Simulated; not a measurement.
# LiY (built on the sites of a database entry of ScAg): cost and accuracy of phonon frequencies

Which level is worth its cost for the vibrations of LiY (built on the sites of a database entry of ScAg)?

Calculated with an electronic-structure code; DFT PBEsol, scalar-relativistic, plane waves, PAW, in the first sound run; inputs show where later runs differ.

The structure was built from a prototype and need not be the compound's stable phase.

## (1) Set-up

Symmetry: Pm-3m, No. 221, cubic system. The conventional cell has a = 3.521 Å, b = 3.521 Å, c = 3.521 Å, α = 90.00°, β = 90.00°, γ = 90.00°. Y has 8 Li at 3.05 Å nearest. Li has 8 Y at 3.05 Å nearest. Farther neighbours are not listed.

## (2) Bringing the structure to rest

The cell and atoms are relaxed, since residual forces and stress would shift the frequencies.

The input, input.yaml:

```yaml
crystal:
  lattice:
    - [3.5208, 0.0, 0.0]
    - [0.0, 3.5208, 0.0]
    - [0.0, 0.0, 3.5208]
  atoms:
    - { symbol: "Y", position: [0.5, 0.5, 0.5] }
    - { symbol: Li, position: [0.0, 0.0, 0.0] }
kpoints:
  mp_grid: { grid: [12, 12, 12] }
hamiltonian:
  xc: pbesol
scf:
  occupations: { method: gaussian, width: 0.1 }
output:
  forces: true
  stress: true
  eigenvalues: true
relax:
  adjacent_minimum: "off"
  f_tol: 0.005
  max_steps: 80
  cell: { stress_tol: 0.05 }
```

Command:

```bash
$ dft run input.yaml --threads 8 --pin off --max-ram 14336MiB --backend cpu --events-out ev --progress --plain --runs-dir out
```

Numbers of over 12 decimals in the logs are rounded to 6 here.

The program printed:

```text
Engine: dft, aarch64-unknown-linux-gnu
Pseudopotentials: kind: paw
Pseudopotential: Y, paw, valence charge 11, recommended cutoff 420 eV (normal), Y.paw
Pseudopotential: Li, paw, valence charge 3, recommended cutoff 420 eV (normal), Li.paw
Functional definition: PBEsol
  exchange = pbesol_x
  correlation = pbesol_c
Crystal: 2 atoms, lattice volume = 43.644 Å³
Basis set: ecut = 420 eV, 847 PW (Γ), exchange–correlation on 48×48×48 points (8 copies of the dense FFT grid, shifted against one another)
Bands: 11, of which v1, the nominal top of the filled ones, is band 7 counted from 1 (6 counted from 0)
Symmetry: 48 space group operations
Space group: Pm-3m (ITA 221), of the structure as read, at distance tolerance 3.5e-5 Å
k-points: 84 of 1728
Non-local potential: Y, projectors of the file, l = 0: 3, l = 1: 2, l = 2: 2, l = 3: 1
Non-local potential: Li, projectors of the file, l = 0: 3, l = 1: 2, l = 2: 1
PAW form: soft (Blöchl's): semilocal exchange-correlation on the pseudo side does not see the compensation charge
PAW frozen core: Y, regenerated for the run's functional, and the local potential with it (the file was generated under x = pbe(κ = 0.804, μ = 0.219515), c = pbe(β = 0.066725))
PAW one-centre angular grid: Y, 590 points (default); XC on 64 Gauss nodes
PAW one-centre angular grid: Li, 110 points (default); XC on 64 Gauss nodes
Initial density: superposition of atomic densities (neutral atoms: chi_scale 0, normalization atom), corrected by the library's trained network
Initial wavefunctions: pseudopotential atomic-orbital guess
Functional: x = pbesol(κ = 0.804, μ = 0.123457), c = pbesol(β = 0.046)
SCF iter   1: F=—  HF=-3997.676886 eV  |F-HF|=—  |Δ(HF+E_count)|=         —  Δρ=2.75e-3  dr2=2.15e-3  ethr=1.77e-3  ⟨swp⟩=4.8  Hψ=4844  notcnv=0
preconditioner: auto → none  [metal: Δε(μ)=0.017 eV  Ē_g=3.434 eV  σ=0.100 eV  W_gap=0.09  n_scr=6 (ndim 8)  ℏωp=11.2 eV  f_vac=0.000  D(μ)=2.51/eV (n_scr^D=26)  sad-step TF]
SCF iter   2: F=—  HF=-3997.676209 eV  |F-HF|=—  |Δ(HF+E_count)|=   6.77e-4  Δρ=1.54e-3  dr2=7.26e-4  ethr=1.53e-5  ⟨swp⟩=2.7  Hψ=2155  notcnv=0
SCF iter   3: F=—  HF=-3997.676020 eV  |F-HF|=—  |Δ(HF+E_count)|=   1.89e-4  Δρ=2.67e-4  dr2=4.87e-5  ethr=5.18e-6  ⟨swp⟩=2.1  Hψ=1071  notcnv=0
SCF iter   4: F=—  HF=-3997.676004 eV  |F-HF|=—  |Δ(HF+E_count)|=   1.58e-5  Δρ=6.99e-5  dr2=3.94e-6  ethr=3.48e-7  ⟨swp⟩=2.0  Hψ=1441  notcnv=0
SCF iter   5: F=—  HF=-3997.676003 eV  |F-HF|=—  |Δ(HF+E_count)|=   1.16e-6  Δρ=2.23e-5  dr2=2.79e-7  ethr=2.82e-8  ⟨swp⟩=2.0  Hψ=1097  notcnv=0
SCF iter   6: F=-3997.676003 eV  HF=-3997.676003 eV  |F-HF|=1.08e-8  |Δ(HF+E_count)|=   9.47e-8  Δρ=5.83e-6  dr2=1.47e-8  ethr=7.14e-10  ⟨swp⟩=4.0  Hψ=2597  notcnv=0
SCF 1 converged in 6 iterations: F = -3997.676003 eV  dr2 = 1.47e-8
  greatest PAW one-centre occupation: 1.000 electrons in one spin orbital (limit 2), on the Li atom at site 1 (counted from 0), in its partial waves of l = 0
relax step   1: F+E_penalty+E_count = -3997.67600320 eV  Δ(F+E_penalty+E_count) = +0.000e0 eV  max|allowed force component| = 1.557e-30 eV/Å  Δτ_max = 0.0000 Å  P = +5.442 GPa  Ω = 43.644 Å³  (6 SCF iters, dr2 threshold 1.00e-7 eV, accepted)
Crystal: 2 atoms, lattice volume = 50.343 Å³
Basis set: ecut = 420 eV, 1021 PW (Γ), exchange–correlation on 48×48×48 points (8 copies of the dense FFT grid, shifted against one another)
Initial density: handed on by an earlier stage of this run
Initial wavefunctions: those handed on with the density
iter 1 solved again at ethr=2.23e-5 eV; its pass at ethr=3.10e-3 eV (dr2=3.12e-3 eV) is discarded
SCF iter   1: F=—  HF=-3997.772683 eV  |F-HF|=—  |Δ(HF+E_count)|=         —  Δρ=2.15e-3  dr2=3.19e-3  ethr=2.23e-5  ⟨swp⟩=1.4  Hψ=6484  notcnv=0
preconditioner: auto → none  [metal: Δε(μ)=0.027 eV  Ē_g=3.095 eV  σ=0.100 eV  W_gap=0.15  n_scr=6 (ndim 8)  ℏωp=10.5 eV  f_vac=0.000  D(μ)=2.63/eV (n_scr^D=26)]
SCF iter   2: F=—  HF=-3997.772034 eV  |F-HF|=—  |Δ(HF+E_count)|=   6.50e-4  Δρ=7.67e-4  dr2=2.68e-4  ethr=2.23e-5  ⟨swp⟩=2.5  Hψ=1328  notcnv=0
SCF iter   3: F=—  HF=-3997.772058 eV  |F-HF|=—  |Δ(HF+E_count)|=   2.41e-5  Δρ=3.28e-4  dr2=4.79e-5  ethr=1.91e-6  ⟨swp⟩=1.0  Hψ=924  notcnv=0
SCF iter   4: F=—  HF=-3997.772123 eV  |F-HF|=—  |Δ(HF+E_count)|=   6.47e-5  Δρ=1.69e-5  dr2=4.08e-8  ethr=1.43e-9  ⟨swp⟩=4.3  Hψ=5189  notcnv=0
SCF iter   5: F=-3997.772122 eV  HF=-3997.772122 eV  |F-HF|=3.21e-10  |Δ(HF+E_count)|=   1.85e-8  Δρ=1.01e-6  dr2=3.76e-10  ethr=2.91e-10  ⟨swp⟩=2.0  Hψ=3158  notcnv=0
SCF 2 converged in 5 iterations: F = -3997.772122 eV  dr2 = 3.76e-10
relax step   2: F+E_penalty+E_count = -3997.77212250 eV  Δ(F+E_penalty+E_count) = -9.612e-2 eV  max|allowed force component| = 2.385e-30 eV/Å  Δτ_max = 0.0000 Å  P = -0.279 GPa  Ω = 50.343 Å³  energy of the carried Pulay correction = -1.540e-4 eV  (5 SCF iters, dr2 threshold 2.00e-7 eV, accepted)
Crystal: 2 atoms, lattice volume = 49.970 Å³
Basis set: ecut = 420 eV, 949 PW (Γ), exchange–correlation on 48×48×48 points (8 copies of the dense FFT grid, shifted against one another)
iter 1 solved again at ethr=7.92e-8 eV; its pass at ethr=3.10e-3 eV (dr2=1.11e-5 eV) is discarded
SCF iter   1: F=—  HF=-3997.772452 eV  |F-HF|=—  |Δ(HF+E_count)|=         —  Δρ=1.10e-4  dr2=9.65e-6  ethr=7.92e-8  ⟨swp⟩=2.0  Hψ=6127  notcnv=0
preconditioner: auto → none  [metal: Δε(μ)=0.020 eV  Ē_g=3.130 eV  σ=0.100 eV  W_gap=0.11  n_scr=6 (ndim 8)  ℏωp=10.5 eV  f_vac=0.000  D(μ)=2.56/eV (n_scr^D=26)]
SCF iter   2: F=—  HF=-3997.772504 eV  |F-HF|=—  |Δ(HF+E_count)|=   5.19e-5  Δρ=3.86e-5  dr2=7.01e-7  ethr=6.89e-8  ⟨swp⟩=2.1  Hψ=1164  notcnv=0
SCF iter   3: F=-3997.772504 eV  HF=-3997.772504 eV  |F-HF|=5.53e-9  |Δ(HF+E_count)|=   6.72e-9  Δρ=1.68e-5  dr2=1.29e-7  ethr=1.39e-9  ⟨swp⟩=4.6  Hψ=3448  notcnv=0
SCF 3 converged in 3 iterations: F = -3997.772504 eV  dr2 = 1.29e-7
relax step   3: F+E_penalty+E_count = -3997.77250389 eV  Δ(F+E_penalty+E_count) = -3.814e-4 eV  max|allowed force component| = 2.112e-29 eV/Å  Δτ_max = 0.0000 Å  P = -0.041 GPa  Ω = 49.970 Å³  energy of the carried Pulay correction = -1.464e-4 eV  (3 SCF iters, dr2 threshold 1.94e-7 eV, accepted)
Basis set: ecut = 420 eV, 949 PW (Γ), exchange–correlation on 50×50×50 points (8 copies of the dense FFT grid, shifted against one another)
Initial wavefunctions: pseudopotential atomic-orbital guess (no wavefunctions were taken with the density)
iter 1 solved again at ethr=1.42e-7 eV; its pass at ethr=3.10e-3 eV (dr2=1.99e-5 eV) is discarded
SCF iter   1: F=—  HF=-3997.772607 eV  |F-HF|=—  |Δ(HF+E_count)|=         —  Δρ=2.08e-4  dr2=7.45e-7  ethr=1.42e-7  ⟨swp⟩=3.1  Hψ=7589  notcnv=0
preconditioner: auto → none  [metal: Δε(μ)=0.020 eV  Ē_g=3.129 eV  σ=0.100 eV  W_gap=0.11  n_scr=6 (ndim 8)  ℏωp=10.5 eV  f_vac=0.000  D(μ)=2.57/eV (n_scr^D=26)]
SCF iter   2: F=—  HF=-3997.772614 eV  |F-HF|=—  |Δ(HF+E_count)|=   7.10e-6  Δρ=1.04e-4  dr2=1.62e-7  ethr=5.32e-9  ⟨swp⟩=2.0  Hψ=1107  notcnv=0
SCF iter   3: F=—  HF=-3997.772607 eV  |F-HF|=—  |Δ(HF+E_count)|=   6.37e-6  Δρ=1.79e-5  dr2=1.59e-8  ethr=1.15e-9  ⟨swp⟩=2.0  Hψ=1525  notcnv=0
SCF iter   4: F=—  HF=-3997.772607 eV  |F-HF|=—  |Δ(HF+E_count)|=   1.84e-7  Δρ=8.22e-7  dr2=2.84e-10  ethr=1.14e-10  ⟨swp⟩=3.0  Hψ=1569  notcnv=0
SCF iter   5: F=-3997.772607 eV  HF=-3997.772607 eV  |F-HF|=1.82e-12  |Δ(HF+E_count)|=  4.37e-11  Δρ=1.33e-7  dr2=7.40e-12  ethr=1.00e-12  ⟨swp⟩=3.8  Hψ=3615  notcnv=0
SCF 4 converged in 5 iterations: F = -3997.772607 eV  dr2 = 7.40e-12
relax step   4: F+E_penalty+E_count = -3997.77260723 eV  Δ(F+E_penalty+E_count) = -1.033e-4 eV  max|allowed force component| = 2.505e-29 eV/Å  Δτ_max = 0.0000 Å  P = -0.043 GPa  Ω = 49.970 Å³  stress off target by 4.26e-2 GPa  SCF on the basis re-selected at this cell (its energy is not comparable with the rows above)  (5 SCF iters)
basis re-selected at this cell: Δ(F+E_penalty+E_count) = -1.033e-4 eV, ΔP = -0.002 GPa vs the last step (what re-selecting the basis moved, of the pressure what is left beyond the Pulay correction that the steps carried, after the strain that the cell walked since its last selection, with what the two solves' SCF thresholds leave and, on support functions, any second-order correction that the steps lacked; it is no measure of the basis error at this ecutwfc). The dense FFT grid was sized anew with the basis: this SCF ran on 25×25×25 points, the steps before it on 24×24×24, so part of this shift can come from that change (see relax.cell in the input reference). [rest of the remark cut]
SCF converged after 5 iterations
Free energy (F): -3997.772607 eV
Harris-Foulkes:  -3997.772607 eV  (|F-HF|=1.82e-12)
Internal energy: -3997.759770 eV  (E = F + TS)
E sigma→0 (E₀):  -3997.766189 eV
Entropy (-TS):   -0.012837 eV (-6.418 meV/atom)
Fermi energy:    6.534945 eV
--- Per-component energies (eV) ---
  E_band       = -225.968830
  E_kinetic    = 325.378240
  E_local      = -793.215294  (includes V_loc(G=0)·N_el)
  E_nonlocal   = 18.595164
  E_hartree    = 249.803496
  E_xc         = -181.001645
  E_vxc        = -210.160261  (∫ρ·V_xc dr)
  E_paw        = -2793.011672  (= ΣΔE_a)
  E_vpaw       = -66.173661  (= ΣTr[D̂ρ^β])
  E_aug_tail   = 0.000015  (compensation charges beyond the density's cutoff)
  E_ewald      = -824.456847
  E_core_change = 0.148773  (= ΣΔE_core)
  E_smearing   = -0.012837  (= −TS)
  E_closure    = 0.000000  (closes the sum)
  Σ components = -3997.772607   (vs F -3997.772607, Δ=0.00e0)
--- Forces (eV/Å), atoms counted from 1 ---
  atom   1  Y      0.00000000     0.00000000     0.00000000
  atom   2  Li     0.00000000     0.00000000     0.00000000
  max |Σ_I F_I| component: 5.09e-29 eV/Å
--- Stress (GPa, compression-positive) ---
       -0.042594      -0.000000       0.000000
       -0.000000      -0.042594      -0.000000
        0.000000      -0.000000      -0.042594
  P = ⅓ Tr σ = -0.0426 GPa (-0.426 kbar)
--- Band table (eV; the first three rows and the last of 84) ---
  k-point 0: bands = [... 3 lower, -16.2526, -16.2526, 2.2377, 6.4383, 6.4383, 10.3913, 10.3913, 10.3913]
  k-point 1: bands = [... 3 lower, -16.2512, -16.2512, 2.3242, 6.4594, 6.4731, 10.0927, 10.0927, 10.4044]
  k-point 2: bands = [... 3 lower, -16.2474, -16.2474, 2.5719, 6.4902, 6.5717, 9.5581, 9.5581, 10.4407]
  k-point 83: bands = [... 3 lower, -16.4303, -16.4303, 5.6343, 5.6343, 5.6343, 11.0939, 11.0939, 11.0939]
--- Relaxed structure (3 steps of the walk, 3 accepted, 1 SCFs on fresh bases) ---
  F+E_penalty+E_count = -3997.77260723 eV   max|allowed force component| = 2.505e-29 eV/Å   (the final SCF, on the basis selected at the relaxed cell)
  cell:  # Å, volume = 49.9699 Å³
    - [3.683292, 0, 0]
    - [0, 3.683292, 0]
    - [0, 0, 3.683292]
  atoms:
    - { symbol: Y, position: [0.500000, 0.500000, 0.500000] }
    - { symbol: Li, position: [0, 0, 0] }
```

It took 1.5 s on 8 threads of Arm Neoverse V2, shared host; peak memory 0.39 GiB.

Step by step:

| step | energy less that of the first step (eV) | largest force component (eV/Å) | pressure (GPa) | volume (Å³) |
| --- | --- | --- | --- | --- |
| 1 | 0.0000 | 0.0000 | 5.44 | 43.64 |
| 2 | -0.0961 | 0.0000 | -0.28 | 50.34 |
| 3 | -0.0965 | 0.0000 | -0.04 | 49.97 |
| 4* | -0.0966 | 0.0000 | -0.04 | 49.97 |

Relaxation steps marked * repeat the geometry before them on a plane-wave basis chosen anew for their cell, so energy and pressure can jump there.

Forces are held to the 48 operations that the run works with; a distortion that breaks them can't arise in this run.

| conventional cell, symmetrised | before | after | change |
| --- | --- | --- | --- |
| a (Å) | 3.521 | 3.683 | +4.6 % |
| b (Å) | 3.521 | 3.683 | +4.6 % |
| c (Å) | 3.521 | 3.683 | +4.6 % |
| volume (Å³/atom) | 21.82 | 24.98 | +14.5 % |

Final coordinates:

```
Y Li
1.0
     3.68329    0.00000    0.00000
     0.00000    3.68329    0.00000
     0.00000    0.00000    3.68329
Y Li
1 1
Direct
  0.50000 0.50000 0.50000
  0.00000 0.00000 0.00000
```

Numbers from this step:

```yaml
pressure: -0.04259 GPa
volume_per_atom: 24.98 Å³
gap_on_the_k_mesh: 0 eV
```

In this step the volume went from 21.82 to 24.98 Å³/atom.

## (3) Bringing the structure to rest

The relaxation is repeated from its end on the same settings, as a check that it has come to rest.

Edit input.yaml of step 2 so:

```diff
@@ -2,5 +2,5 @@
   lattice:
-    - [3.5208, 0.0, 0.0]
-    - [0.0, 3.5208, 0.0]
-    - [0.0, 0.0, 3.5208]
+    - [3.6832924122, 0.0, 0.0]
+    - [0.0, 3.6832924122, 0.0]
+    - [0.0, 0.0, 3.6832924122]
   atoms:
```

The program printed:

```text
[...]
Crystal: 2 atoms, lattice volume = 49.970 Å³
Basis set: ecut = 420 eV, 949 PW (Γ), exchange–correlation on 50×50×50 points (8 copies of the dense FFT grid, shifted against one another)
Bands: 11, of which v1, the nominal top of the filled ones, is band 7 counted from 1 (6 counted from 0)
Symmetry: 48 space group operations
[...]
k-points: 84 of 1728
[...]
k-point 83: bands = [... 3 lower, -16.4303, -16.4303, 5.6343, 5.6343, 5.6343, 11.0939, 11.0939, 11.0939]
--- Relaxed structure (1 steps of the walk, 1 accepted, 1 SCFs on fresh bases) ---
[...]
cell:  # Å, volume = 49.9699 Å³
    - [3.6832924122, 0.0, 0.0]
    - [0.0, 3.6832924122, 0.0]
    - [0.0, 0.0, 3.6832924122]
  atoms:
    - { symbol: Y, position: [0.5, 0.5, 0.5] }
    - { symbol: Li, position: [0.0, 0.0, 0.0] }
[key lines of the parts left out:]
SCF converged after 4 iterations
Free energy (F): -3997.772607 eV
Fermi energy:    6.534946 eV
P = ⅓ Tr σ = -0.0426 GPa (-0.426 kbar)
```

Elapsed: 0.96 s, on 8 threads; peak memory 0.39 GiB; 5.4 s of CPU time.

Little changed from the start: no atom moved by 0.005 Å and no cell edge by 0.1 %.

In this step the volume went from 24.98 to 24.98 Å³/atom.

## (4) Tight relaxation

Phonons need a cell at rest on their own settings, so the relaxation is repeated with tight tolerances on forces and stress, using the mesh and the filling of the phonon run that follows.

input.yaml, the sections that differ from step 3:

```yaml
scf:
  occupations: { method: methfessel_paxton, width: 0.2 }
relax:
  adjacent_minimum: "off"
  f_tol: 0.001
  max_steps: 60
  cell: { stress_tol: 0.01 }
# crystal, kpoints, hamiltonian, output: as in step 3
```

The program printed:

```text
[...]
Crystal: 2 atoms, lattice volume = 49.970 Å³
Basis set: ecut = 420 eV, 949 PW (Γ), exchange–correlation on 50×50×50 points (8 copies of the dense FFT grid, shifted against one another)
Bands: 11, of which v1, the nominal top of the filled ones, is band 7 counted from 1 (6 counted from 0)
Symmetry: 48 space group operations
[...]
k-points: 84 of 1728
[...]
k-point 83: bands = [... 3 lower, -16.4171, -16.4171, 5.6435, 5.6435, 5.6435, 11.1130, 11.1130, 11.1130]
--- Relaxed structure (2 steps of the walk, 2 accepted, 1 SCFs on fresh bases) ---
[...]
cell:  # Å, volume = 49.9012 Å³
    - [3.681603, 0, 0.0]
    - [0, 3.681603, 0]
    - [0, 0, 3.681603]
  atoms:
    - { symbol: Y, position: [0.500000, 0.500000, 0.500000] }
    - { symbol: Li, position: [0, 0, 0] }
[key lines of the parts left out:]
SCF converged after 4 iterations
Free energy (F): -3997.766360 eV
Fermi energy:    6.546418 eV
P = ⅓ Tr σ = 0.0075 GPa (0.075 kbar)
```

Elapsed: 1.3 s, on 8 threads; peak memory 0.39 GiB; 7.5 s of CPU time.

Little changed from the start: no atom moved by 0.005 Å and no cell edge by 0.1 %.

This step gave:

| Quantity | Value |
| --- | --- |
| pressure | 0.007475 GPa |
| volume per atom | 24.95 Å³ |

The forces vanish by symmetry and the pressure is 0.007 GPa, within the tolerances set. The cell now holds 24.95 Å³/atom.

[end of part 1 of 3]

[Logs are printed without paths, hosts, clocks, repeated set-up lines and the standing remarks that a program may print on its own settings, such as how far it seeks lower states.]

[Hosts, paths, dates, database ids (printed as entryN), source tags and the programs' standing remarks are cut or masked in the printed files.]
